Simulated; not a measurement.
# Mg on Ti(0001): change of the work function

Aim: the work function of Ti(0001) at several coverages of Mg (bridge site), and the dipole that each adsorbate carries.

Program: an electronic-structure code. Level of theory: plane-wave DFT, PBE, built-in PAW, in the first sound run; inputs show where later runs differ. Results are calculated unless marked as measured.

## 1. The structure

The cell holds 4 atoms: 4 Ti. Cell: a = 2.950 Å, b = 2.950 Å, c = 25.027 Å, α = 90.0°, β = 90.0°, γ = 60.0°. Vacuum lies along c.

## 2. The clean slab

The bare slab comes first, as the zero from which every change is counted. The two lowest layers are held at bulk places and the upper ones relax. The dipole correction removes the false field that a one-sided slab makes across the periodic vacuum, so each face gets a flat vacuum level of its own.

File input.yaml:

```yaml
crystal:
  lattice:
    - [2.95, 0.0, 0.0]
    - [1.475, 2.5547749412, 0.0]
    - [0.0, 0.0, 25.0269]
  atoms:
    - { symbol: Ti, position: [0.6666666667, 0.6666666667, 0.3596130564] }
    - { symbol: Ti, position: [0.0, 0.0, 0.4532043521] }
    - { symbol: Ti, position: [0.6666666667, 0.6666666667, 0.5467956479] }
    - { symbol: Ti, position: [0.0, 0.0, 0.6403869436] }
kpoints:
  mp_grid: { grid: [12, 12, 1] }
hamiltonian:
  xc: pbe
scf:
  occupations: { method: fermi_dirac, width: 0.1 }
  convergence: { dr2_threshold: 1.0e-08 }
efield:
  axis: 3
  dipole_correction: true
  ramp_position: 0.97
  ramp_width: 0.06
relax:
  f_tol: 0.02
  max_steps: 60
  constraints: [{ sites: [0, 1] }]
output:
  write_potential: true
  write_density: true
  volumetric_format: npy
```

On the command line:

```sh
dft run input.yaml --threads 4 --pin off --max-ram 12288MiB --backend cpu --events-out ev --progress --plain --runs-dir out
```

Numbers of over 12 decimals in the logs are rounded to 6 here.

The log of the run:

```text
Engine: dft, aarch64-unknown-linux-gnu
Pseudopotentials: kind: paw
Pseudopotential: Ti, paw, valence charge 12, recommended cutoff 420 eV (normal), Ti.paw
Functional definition: PBE
  parameter kappa = 0.804
  parameter beta = 0.066725
  exchange = pbe_x(kappa = kappa, mu = beta*pi^2/3)
  correlation = pbe_c(beta = beta)
Crystal: 4 atoms, lattice volume = 188.617 Å³
Basis set: ecut = 420 eV, 3611 PW (Γ), exchange–correlation on 40×40×360 points (8 copies of the dense FFT grid, shifted against one another)
Bands: 29, of which v1, the nominal top of the filled ones, is band 24 counted from 1 (23 counted from 0)
Symmetry: 6 space group operations
k-points: 19 of 144 (time reversal used)
Non-local potential: Ti, projectors of the file, l = 0: 3, l = 1: 2, l = 2: 3, l = 3: 1
PAW form: soft (Blöchl's): semilocal exchange-correlation on the pseudo side does not see the compensation charge
PAW one-centre angular grid: Ti, 590 points (default); XC on 64 Gauss nodes
Initial density: superposition of atomic densities (neutral atoms: chi_scale 0, normalization atom), corrected by the library's trained network
Initial wavefunctions: pseudopotential atomic-orbital guess
Functional: x = pbe(κ = 0.804, μ = 0.219515), c = pbe(β = 0.066725)
SCF iter   1: F=—  HF=-9996.827743 eV  |F-HF|=—  |Δ(HF+E_count)|=         —  Δρ=6.22e-3  dr2=3.89e-1  ethr=1.77e-3  p=0.000 e·Å  D=5.72e-14 V/Å  ΔV_dip=-0.00 eV  dr2_dipole=9.47e-6  V_vac-E_F(+/−)=4.09/4.09 eV  ⟨swp⟩=7.0  Hψ=5629  notcnv=0
efield: sawtooth ramp at fractional position 0.9700 (set: `efield.ramp_position`, or a place that a band, a saddle search or an elastic batch's reference lends), width 0.0600; the density the first Hamiltonian is built on has a dipole p = 0.000 e·Å; the dipole correction subtracts the counter field D = 5.72e-14 V/Å, which shifts the + side's vacuum level by -0.00 eV against the − side's; the planar-averaged density in the ramp window peaks in size at 3.0e-5 e/Å³
automatic band count: the SCF goes on with 34 bands, as 29 were too few: the levels above may hold too much charge
preconditioner: auto → LDOS  [metal: Δε(μ)=0.033 eV  Ē_g=2.762 eV  σ=0.100 eV  W_gap=0.08  n_scr=16 (ndim 8)  ℏωp=10.8 eV  f_vac=0.550  D(μ)=8.41/eV (n_scr^D=88)  β→1.0]
SCF iter   2: F=—  HF=-9996.820566 eV  |F-HF|=—  |Δ(HF+E_count)|=   7.18e-3  Δρ=2.07e-3  dr2=1.66e-2  ethr=8.11e-4  p=-0.000 e·Å  D=-3.83e-5 V/Å  ΔV_dip=0.00 eV  dr2_dipole=2.48e-6  V_vac-E_F(+/−)=4.36/4.36 eV  ⟨swp⟩=1.9  Hψ=850  notcnv=0
SCF iter   3: F=—  HF=-9996.820324 eV  |F-HF|=—  |Δ(HF+E_count)|=   2.43e-4  Δρ=7.15e-4  dr2=2.59e-3  ethr=3.45e-5  p=-0.000 e·Å  D=-4.47e-5 V/Å  ΔV_dip=0.00 eV  dr2_dipole=9.85e-8  V_vac-E_F(+/−)=4.36/4.36 eV  ⟨swp⟩=2.1  Hψ=828  notcnv=0
SCF iter   4: F=—  HF=-9996.820197 eV  |F-HF|=—  |Δ(HF+E_count)|=   1.27e-4  Δρ=1.83e-4  dr2=7.43e-5  ethr=5.40e-6  p=-0.000 e·Å  D=-7.22e-6 V/Å  ΔV_dip=0.00 eV  dr2_dipole=6.13e-7  V_vac-E_F(+/−)=4.39/4.39 eV  ⟨swp⟩=2.0  Hψ=788  notcnv=0
SCF iter   5: F=—  HF=-9996.820294 eV  |F-HF|=—  |Δ(HF+E_count)|=   9.74e-5  Δρ=1.05e-4  dr2=4.27e-5  ethr=1.55e-7  p=-0.000 e·Å  D=-6.02e-6 V/Å  ΔV_dip=0.00 eV  dr2_dipole=2.14e-9  V_vac-E_F(+/−)=4.40/4.40 eV  ⟨swp⟩=3.4  Hψ=1271  notcnv=0
SCF iter   6: F=—  HF=-9996.820299 eV  |F-HF|=—  |Δ(HF+E_count)|=   5.17e-6  Δρ=3.45e-5  dr2=6.91e-6  ethr=8.90e-8  p=0.000 e·Å  D=5.34e-6 V/Å  ΔV_dip=-0.00 eV  dr2_dipole=4.49e-12  V_vac-E_F(+/−)=4.41/4.41 eV  ⟨swp⟩=2.2  Hψ=859  notcnv=0
SCF iter   7: F=—  HF=-9996.820326 eV  |F-HF|=—  |Δ(HF+E_count)|=   2.63e-5  Δρ=9.73e-6  dr2=2.31e-7  ethr=1.44e-8  p=0.000 e·Å  D=4.34e-6 V/Å  ΔV_dip=-0.00 eV  dr2_dipole=2.61e-10  V_vac-E_F(+/−)=4.41/4.41 eV  ⟨swp⟩=1.5  Hψ=670  notcnv=0
SCF iter   8: F=—  HF=-9996.820326 eV  |F-HF|=—  |Δ(HF+E_count)|=   3.11e-7  Δρ=4.96e-6  dr2=7.05e-8  ethr=4.82e-10  p=0.000 e·Å  D=3.41e-6 V/Å  ΔV_dip=-0.00 eV  dr2_dipole=1.15e-11  V_vac-E_F(+/−)=4.41/4.41 eV  ⟨swp⟩=3.0  Hψ=1249  notcnv=0
SCF iter   9: F=-9996.820326 eV  HF=-9996.820326 eV  |F-HF|=4.66e-9  |Δ(HF+E_count)|=   1.10e-8  Δρ=1.31e-6  dr2=3.16e-9  ethr=2.08e-11  p=0.000 e·Å  D=1.86e-6 V/Å  ΔV_dip=-0.00 eV  dr2_dipole=2.64e-11  V_vac-E_F(+/−)=4.41/4.41 eV  ⟨swp⟩=7.9  Hψ=4145  notcnv=0
SCF 1 converged in 9 iterations: F = -9996.820326 eV  dr2 = 3.16e-9
  greatest PAW one-centre occupation: 0.999 electrons in one spin orbital (limit 2), on the Ti atom at site 2 (counted from 0), in its partial waves of l = 0
relax step   1: F+E_penalty+E_count = -9996.82032589 eV  Δ(F+E_penalty+E_count) = +0.000e0 eV  max|allowed force component| = 6.136e-1 eV/Å  Δτ_max = 0.0000 Å  (9 SCF iters, accepted)
Bands: 34, of which v1, the nominal top of the filled ones, is band 24 counted from 1 (23 counted from 0)
Initial density: handed on by an earlier stage of this run
Initial wavefunctions: those handed on with the density
SCF iter   1: F=—  HF=-9997.020719 eV  |F-HF|=—  |Δ(HF+E_count)|=         —  Δρ=1.54e-2  dr2=3.23e0  ethr=3.10e-3  p=0.000 e·Å  D=6.90e-7 V/Å  ΔV_dip=-0.00 eV  dr2_dipole=2.03e-1  V_vac-E_F(+/−)=4.45/4.45 eV  ⟨swp⟩=4.8  Hψ=1854  notcnv=0
efield: sawtooth ramp at fractional position 0.9700 (set: `efield.ramp_position`, or a place that a band, a saddle search or an elastic batch's reference lends), width 0.0600; the density the first Hamiltonian is built on has a dipole p = 0.000 e·Å; the dipole correction subtracts the counter field D = 6.90e-7 V/Å, which shifts the + side's vacuum level by -0.00 eV against the − side's; the planar-averaged density in the ramp window peaks in size at 8.7e-6 e/Å³
preconditioner: auto → LDOS  [metal: Δε(μ)=0.006 eV  Ē_g=2.864 eV  σ=0.100 eV  W_gap=0.02  n_scr=16 (ndim 8)  ℏωp=10.8 eV  f_vac=0.560  D(μ)=7.32/eV (n_scr^D=62)  β→1.0]
SCF iter   2: F=—  HF=-9996.896701 eV  |F-HF|=—  |Δ(HF+E_count)|=   1.24e-1  Δρ=7.26e-3  dr2=5.18e-1  ethr=3.10e-3  p=0.018 e·Å  D=1.74e-2 V/Å  ΔV_dip=-0.44 eV  dr2_dipole=8.81e-2  V_vac-E_F(+/−)=4.00/4.43 eV  ⟨swp⟩=2.1  Hψ=1128  notcnv=0
SCF iter   3: F=—  HF=-9996.864918 eV  |F-HF|=—  |Δ(HF+E_count)|=   3.18e-2  Δρ=2.42e-3  dr2=6.44e-2  ethr=1.08e-3  p=0.007 e·Å  D=6.93e-3 V/Å  ΔV_dip=-0.17 eV  dr2_dipole=1.04e-2  V_vac-E_F(+/−)=4.26/4.43 eV  ⟨swp⟩=2.1  Hψ=988  notcnv=0
SCF iter   4: F=—  HF=-9996.859779 eV  |F-HF|=—  |Δ(HF+E_count)|=   5.14e-3  Δρ=9.85e-4  dr2=8.07e-3  ethr=1.34e-4  p=0.007 e·Å  D=6.69e-3 V/Å  ΔV_dip=-0.17 eV  dr2_dipole=2.47e-3  V_vac-E_F(+/−)=4.26/4.43 eV  ⟨swp⟩=2.1  Hψ=974  notcnv=0
SCF iter   5: F=—  HF=-9996.859571 eV  |F-HF|=—  |Δ(HF+E_count)|=   2.08e-4  Δρ=1.72e-4  dr2=9.56e-5  ethr=1.68e-5  p=0.006 e·Å  D=5.68e-3 V/Å  ΔV_dip=-0.14 eV  dr2_dipole=1.68e-5  V_vac-E_F(+/−)=4.29/4.43 eV  ⟨swp⟩=1.9  Hψ=759  notcnv=0
SCF iter   6: F=—  HF=-9996.859598 eV  |F-HF|=—  |Δ(HF+E_count)|=   2.75e-5  Δρ=9.00e-5  dr2=6.59e-5  ethr=1.99e-7  p=0.005 e·Å  D=5.13e-3 V/Å  ΔV_dip=-0.13 eV  dr2_dipole=5.10e-6  V_vac-E_F(+/−)=4.30/4.43 eV  ⟨swp⟩=2.3  Hψ=888  notcnv=0
SCF iter   7: F=—  HF=-9996.859606 eV  |F-HF|=—  |Δ(HF+E_count)|=   8.13e-6  Δρ=5.04e-5  dr2=8.15e-6  ethr=1.37e-7  p=0.005 e·Å  D=4.68e-3 V/Å  ΔV_dip=-0.12 eV  dr2_dipole=1.85e-6  V_vac-E_F(+/−)=4.31/4.43 eV  ⟨swp⟩=1.7  Hψ=678  notcnv=0
SCF iter   8: F=—  HF=-9996.859637 eV  |F-HF|=—  |Δ(HF+E_count)|=   3.11e-5  Δρ=1.65e-5  dr2=1.25e-6  ethr=1.70e-8  p=0.005 e·Å  D=4.37e-3 V/Å  ΔV_dip=-0.11 eV  dr2_dipole=3.61e-8  V_vac-E_F(+/−)=4.32/4.43 eV  ⟨swp⟩=2.5  Hψ=1020  notcnv=0
SCF iter   9: F=—  HF=-9996.859637 eV  |F-HF|=—  |Δ(HF+E_count)|=   1.30e-7  Δρ=6.35e-6  dr2=1.45e-7  ethr=2.60e-9  p=0.004 e·Å  D=4.27e-3 V/Å  ΔV_dip=-0.11 eV  dr2_dipole=6.59e-9  V_vac-E_F(+/−)=4.32/4.43 eV  ⟨swp⟩=2.1  Hψ=814  notcnv=0
SCF iter  10: F=—  HF=-9996.859637 eV  |F-HF|=—  |Δ(HF+E_count)|=   2.23e-8  Δρ=1.77e-6  dr2=1.75e-8  ethr=3.01e-10  p=0.004 e·Å  D=4.25e-3 V/Å  ΔV_dip=-0.11 eV  dr2_dipole=1.63e-9  V_vac-E_F(+/−)=4.32/4.43 eV  ⟨swp⟩=2.6  Hψ=940  notcnv=0
SCF iter  11: F=-9996.859637 eV  HF=-9996.859637 eV  |F-HF|=8.57e-10  |Δ(HF+E_count)|=   7.38e-9  Δρ=6.03e-7  dr2=2.44e-9  ethr=2.08e-11  p=0.004 e·Å  D=4.24e-3 V/Å  ΔV_dip=-0.11 eV  dr2_dipole=4.98e-10  V_vac-E_F(+/−)=4.32/4.43 eV  ⟨swp⟩=9.3  Hψ=3722  notcnv=0
SCF 2 converged in 11 iterations: F = -9996.859637 eV  dr2 = 2.44e-9
  greatest PAW one-centre occupation: 0.999 electrons in one spin orbital (limit 2), on the Ti atom at site 1 (counted from 0), in its partial waves of l = 0
relax step   2: F+E_penalty+E_count = -9996.85963747 eV  Δ(F+E_penalty+E_count) = -3.931e-2 eV  max|allowed force component| = 4.318e-1 eV/Å  Δτ_max = 0.1956 Å  (11 SCF iters, accepted)
iter 1 solved again at ethr=1.59e-3 eV; its pass at ethr=3.10e-3 eV (dr2=7.66e-1 eV) is discarded
SCF iter   1: F=—  HF=-9996.908496 eV  |F-HF|=—  |Δ(HF+E_count)|=         —  Δρ=7.69e-3  dr2=8.62e-1  ethr=1.59e-3  p=0.004 e·Å  D=4.24e-3 V/Å  ΔV_dip=-0.11 eV  dr2_dipole=4.10e-2  V_vac-E_F(+/−)=4.31/4.42 eV  ⟨swp⟩=1.0  Hψ=2302  notcnv=0
efield: sawtooth ramp at fractional position 0.9700 (set: `efield.ramp_position`, or a place that a band, a saddle search or an elastic batch's reference lends), width 0.0600; the density the first Hamiltonian is built on has a dipole p = 0.004 e·Å; the dipole correction subtracts the counter field D = 4.24e-3 V/Å, which shifts the + side's vacuum level by -0.11 eV against the − side's; the planar-averaged density in the ramp window peaks in size at 7.3e-6 e/Å³
preconditioner: auto → LDOS  [metal: Δε(μ)=0.012 eV  Ē_g=2.791 eV  σ=0.100 eV  W_gap=0.03  n_scr=16 (ndim 8)  ℏωp=10.8 eV  f_vac=0.555  D(μ)=7.84/eV (n_scr^D=74)  β→1.0]
SCF iter   2: F=—  HF=-9996.881424 eV  |F-HF|=—  |Δ(HF+E_count)|=   2.71e-2  Δρ=3.90e-3  dr2=1.36e-1  ethr=1.59e-3  p=-0.001 e·Å  D=-1.03e-3 V/Å  ΔV_dip=0.03 eV  dr2_dipole=2.98e-5  V_vac-E_F(+/−)=4.46/4.44 eV  ⟨swp⟩=2.1  Hψ=803  notcnv=0
SCF iter   3: F=—  HF=-9996.876836 eV  |F-HF|=—  |Δ(HF+E_count)|=   4.59e-3  Δρ=1.02e-3  dr2=7.96e-3  ethr=2.84e-4  p=0.001 e·Å  D=1.33e-3 V/Å  ΔV_dip=-0.03 eV  dr2_dipole=4.47e-4  V_vac-E_F(+/−)=4.39/4.43 eV  ⟨swp⟩=2.0  Hψ=893  notcnv=0
SCF iter   4: F=—  HF=-9996.876294 eV  |F-HF|=—  |Δ(HF+E_count)|=   5.42e-4  Δρ=2.15e-4  dr2=1.88e-4  ethr=1.66e-5  p=0.001 e·Å  D=1.32e-3 V/Å  ΔV_dip=-0.03 eV  dr2_dipole=4.33e-5  V_vac-E_F(+/−)=4.39/4.43 eV  ⟨swp⟩=2.0  Hψ=779  notcnv=0
SCF iter   5: F=—  HF=-9996.876314 eV  |F-HF|=—  |Δ(HF+E_count)|=   2.03e-5  Δρ=8.59e-5  dr2=4.19e-5  ethr=3.92e-7  p=0.002 e·Å  D=1.54e-3 V/Å  ΔV_dip=-0.04 eV  dr2_dipole=6.00e-6  V_vac-E_F(+/−)=4.39/4.42 eV  ⟨swp⟩=2.3  Hψ=962  notcnv=0
SCF iter   6: F=—  HF=-9996.876353 eV  |F-HF|=—  |Δ(HF+E_count)|=   3.85e-5  Δρ=3.19e-5  dr2=6.27e-6  ethr=8.73e-8  p=0.002 e·Å  D=1.75e-3 V/Å  ΔV_dip=-0.04 eV  dr2_dipole=2.46e-7  V_vac-E_F(+/−)=4.38/4.42 eV  ⟨swp⟩=2.0  Hψ=789  notcnv=0
SCF iter   7: F=—  HF=-9996.876383 eV  |F-HF|=—  |Δ(HF+E_count)|=   3.04e-5  Δρ=1.32e-5  dr2=9.85e-7  ethr=1.31e-8  p=0.002 e·Å  D=1.88e-3 V/Å  ΔV_dip=-0.05 eV  dr2_dipole=1.33e-7  V_vac-E_F(+/−)=4.38/4.42 eV  ⟨swp⟩=2.1  Hψ=797  notcnv=0
SCF iter   8: F=—  HF=-9996.876384 eV  |F-HF|=—  |Δ(HF+E_count)|=   1.86e-7  Δρ=5.15e-6  dr2=2.26e-7  ethr=2.05e-9  p=0.002 e·Å  D=1.96e-3 V/Å  ΔV_dip=-0.05 eV  dr2_dipole=1.79e-8  V_vac-E_F(+/−)=4.37/4.42 eV  ⟨swp⟩=2.1  Hψ=829  notcnv=0
SCF iter   9: F=-9996.876384 eV  HF=-9996.876384 eV  |F-HF|=5.95e-9  |Δ(HF+E_count)|=   1.34e-8  Δρ=1.63e-6  dr2=7.68e-9  ethr=2.08e-11  p=0.002 e·Å  D=1.99e-3 V/Å  ΔV_dip=-0.05 eV  dr2_dipole=3.83e-10  V_vac-E_F(+/−)=4.37/4.42 eV  ⟨swp⟩=8.6  Hψ=4536  notcnv=0
SCF 3 converged in 9 iterations: F = -9996.876384 eV  dr2 = 7.68e-9
relax step   3: F+E_penalty+E_count = -9996.87638356 eV  Δ(F+E_penalty+E_count) = -1.675e-2 eV  max|allowed force component| = 1.190e-2 eV/Å  Δτ_max = 0.0899 Å  (9 SCF iters, accepted)
NSCF: frozen V_eff on 19 k-points
the band table was solved once a step of the walk had ended and its energy, with any forces and stress, was formed, with the checks that follow a solve (2893 applications of the Hamiltonian). They found nothing against the state; the energy, forces and stress were not computed again (output.eigenvalues in the input reference)
WARN: The input density's exchange-correlation potential varies sharply where the density is thin. Do not read a vacuum level from v_tot or v_xc, or from such a field of the output density. On a cell that repeats whose density bears no net charge and no dipole along the vacuum's axis use v_es (v_loc + v_h of the components); under efield.dipole_correction with no amplitude use v_es + v_field, which holds any external [...]
SCF converged after 9 iterations
Free energy (F): -9996.876384 eV
Harris-Foulkes:  -9996.876384 eV  (|F-HF|=5.95e-9)
Internal energy: -9996.623465 eV  (E = F + TS)
E sigma→0 (E₀):  -9996.749924 eV
Entropy (-TS):   -0.252919 eV (-63.230 meV/atom)
Fermi energy:    2.290332 eV
Dipole field:    D = 0.002018 V/Å  (p = 0.002104 e·Å, saw-weighted, corrected)
Work function:   Φ+ = 4.3729 eV   Φ− = 4.4234 eV
Levels:          The Fermi level and band energies are counted from a zero that moves with the ramp; work functions are not
--- Per-component energies (eV) ---
  E_band       = -1160.708086
  E_kinetic    = 1085.706683
  E_local      = -50168.131695  (includes V_loc(G=0)·N_el)
  E_nonlocal   = 34.277157
  E_hartree    = 24527.751569
  E_xc         = -386.964372
  E_vxc        = -483.802244  (∫ρ·V_xc dr)
  E_paw        = -4190.770097  (= ΣΔE_a)
  E_vpaw       = -684.249600  (= ΣTr[D̂ρ^β])
  E_aug_tail   = 0.000492  (compensation charges beyond the density's cutoff)
  E_efield     = 0.000002  (sawtooth field / dipole correction)
  E_vefield    = 0.000915  (∫n·V_field dr)
  E_ewald      = 19101.506797
  E_smearing   = -0.252919  (= −TS)
  E_closure    = -0.000000  (closes the sum)
  Σ components = -9996.876384   (vs F -9996.876384, Δ=0.00e0)
--- Forces (eV/Å), atoms counted from 1 ---
  atom   1  Ti     0.00000000     0.00000000     0.60717096
  atom   2  Ti     0.00000000    -0.00000000    -0.58698495
  atom   3  Ti     0.00000000     0.00000000    -0.00824482
  atom   4  Ti    -0.00000000    -0.00000000    -0.01190260
  max |Σ_I F_I| component: 3.86e-5 eV/Å
--- Band table (eV; the first three rows and the last of 19) ---
  k-point 0: bands = [... 20 lower, 2.0512, 2.2819, 2.7160, 2.7943, 2.9364, 2.9364, 3.0094, 3.0094, ... 6 higher]
  k-point 1: bands = [... 20 lower, 1.9894, 2.2496, 2.5399, 2.6448, 2.8456, 2.9373, 3.0405, 3.0898, ... 6 higher]
  k-point 2: bands = [... 20 lower, 1.7486, 2.0197, 2.1514, 2.4575, 2.5617, 2.7274, 3.0024, 3.2370, ... 6 higher]
  k-point 18: bands = [... 20 lower, 1.1279, 1.5089, 1.5929, 2.2386, 2.2466, 2.3803, 2.4174, 2.5706, ... 6 higher]
--- Relaxed structure (3 steps of the walk, 3 accepted, 0 SCFs on fresh bases) ---
  F+E_penalty+E_count = -9996.87638356 eV   max|allowed force component| = 1.190e-2 eV/Å
  atoms:
    - { symbol: Ti, position: [0.666667, 0.666667, 0.3596130564] }
    - { symbol: Ti, position: [0.0, 0.0, 0.4532043521] }
    - { symbol: Ti, position: [0.666667, 0.666667, 0.549513] }
    - { symbol: Ti, position: [0, 0, 0.636167] }
```

The job ended after 9.6 s (4 threads of Arm Neoverse V1, shared host; peak memory 0.51 GiB).

The steps of the relaxation:

```csv
step,energy less that of the first step (eV),largest force component (eV/Å)
1,0.0000,0.6136
2,-0.0393,0.4318
3,-0.0561,0.0119
```

The run keeps the 6 symmetry operations that it works with, so distortions that break them were not tested.

The atoms that moved most (Å):

```csv
atom,dx,dy,dz,length
Ti4,0.000,0.000,-0.106,0.106
Ti3,0.000,0.000,0.068,0.068
```

The relaxed structure:

```xyz
4
Lattice="2.9500 0.0000 0.0000 1.4750 2.5548 0.0000 0.0000 0.0000 25.0269" Properties=species:S:1:pos:R:3
Ti    2.9500    1.7032    9.0000
Ti    0.0000    0.0000   11.3423
Ti    2.9500    1.7032   13.7526
Ti    0.0000    0.0000   15.9213
```

This step gave:

| Quantity | Value |
| --- | --- |
| energy at zero smearing | -9996.7499 eV |
| work function, upper face | 4.373 eV |
| work function, lower face | 4.423 eV |
| dipole along the normal | 0.002104 e·Å |
| step between the vacuum levels | -0.05051 eV |

Running mean over 2.342 Å of the planar mean; the ramp of the sawtooth is left out. Table of electron's electrostatic potential energy less the Fermi level by z:

z (Å), electron's electrostatic potential energy less the Fermi level (eV) and a bar from the least value:
```
      3.5       4.42 ##############################
      4.0       4.42 ##############################
      4.5       4.42 ##############################
      5.0       4.40 ##############################
      5.5       4.36 ##############################
      6.0       4.24 ##############################
      6.5       3.89 #############################
      7.0       2.89 ##########################
      7.5       0.39 ####################
      8.0      -3.13 ###########
      8.5      -5.88 ####
      9.0      -6.74 ##
      9.5      -6.71 ##
     10.0      -6.59 ###
     10.5      -6.56 ###
     11.0      -6.58 ###
     11.5      -6.56 ###
     12.0      -6.38 ###
     12.5      -6.24 ####
     13.0      -6.32 ###
     13.5      -6.57 ###
     14.0      -6.94 ##
     14.5      -7.53 
     15.0      -7.68 
     15.5      -7.32 #
     16.0      -6.81 ##
     16.5      -5.57 #####
     17.0      -2.61 #############
     17.5       0.85 #####################
     18.0       3.07 ###########################
     18.5       3.92 #############################
     19.0       4.22 #############################
     19.5       4.32 ##############################
     20.0       4.36 ##############################
     20.5       4.37 ##############################
     21.0       4.37 ##############################
     21.5       4.37 ##############################
```

The relaxation took 3 steps and lowered the energy by 0.056 eV; the largest force on the free atoms ends at 0.012 eV/Å.

The work function of the upper face is 4.37 eV.

[end of part 1 of 5]

[Logs are printed without paths, hosts, clocks, repeated set-up lines and the standing remarks that a program may print on its own settings, such as how far it seeks lower states.]

[Hosts, paths, dates, database ids (printed as entryN), source tags and the programs' standing remarks are cut or masked in the printed files.]

[Maps of the electrostatic potential energy from the program leave out the sawtooth potential of an applied field or a dipole correction, so their vacuum need not be flat; planar profiles and work functions include it.]
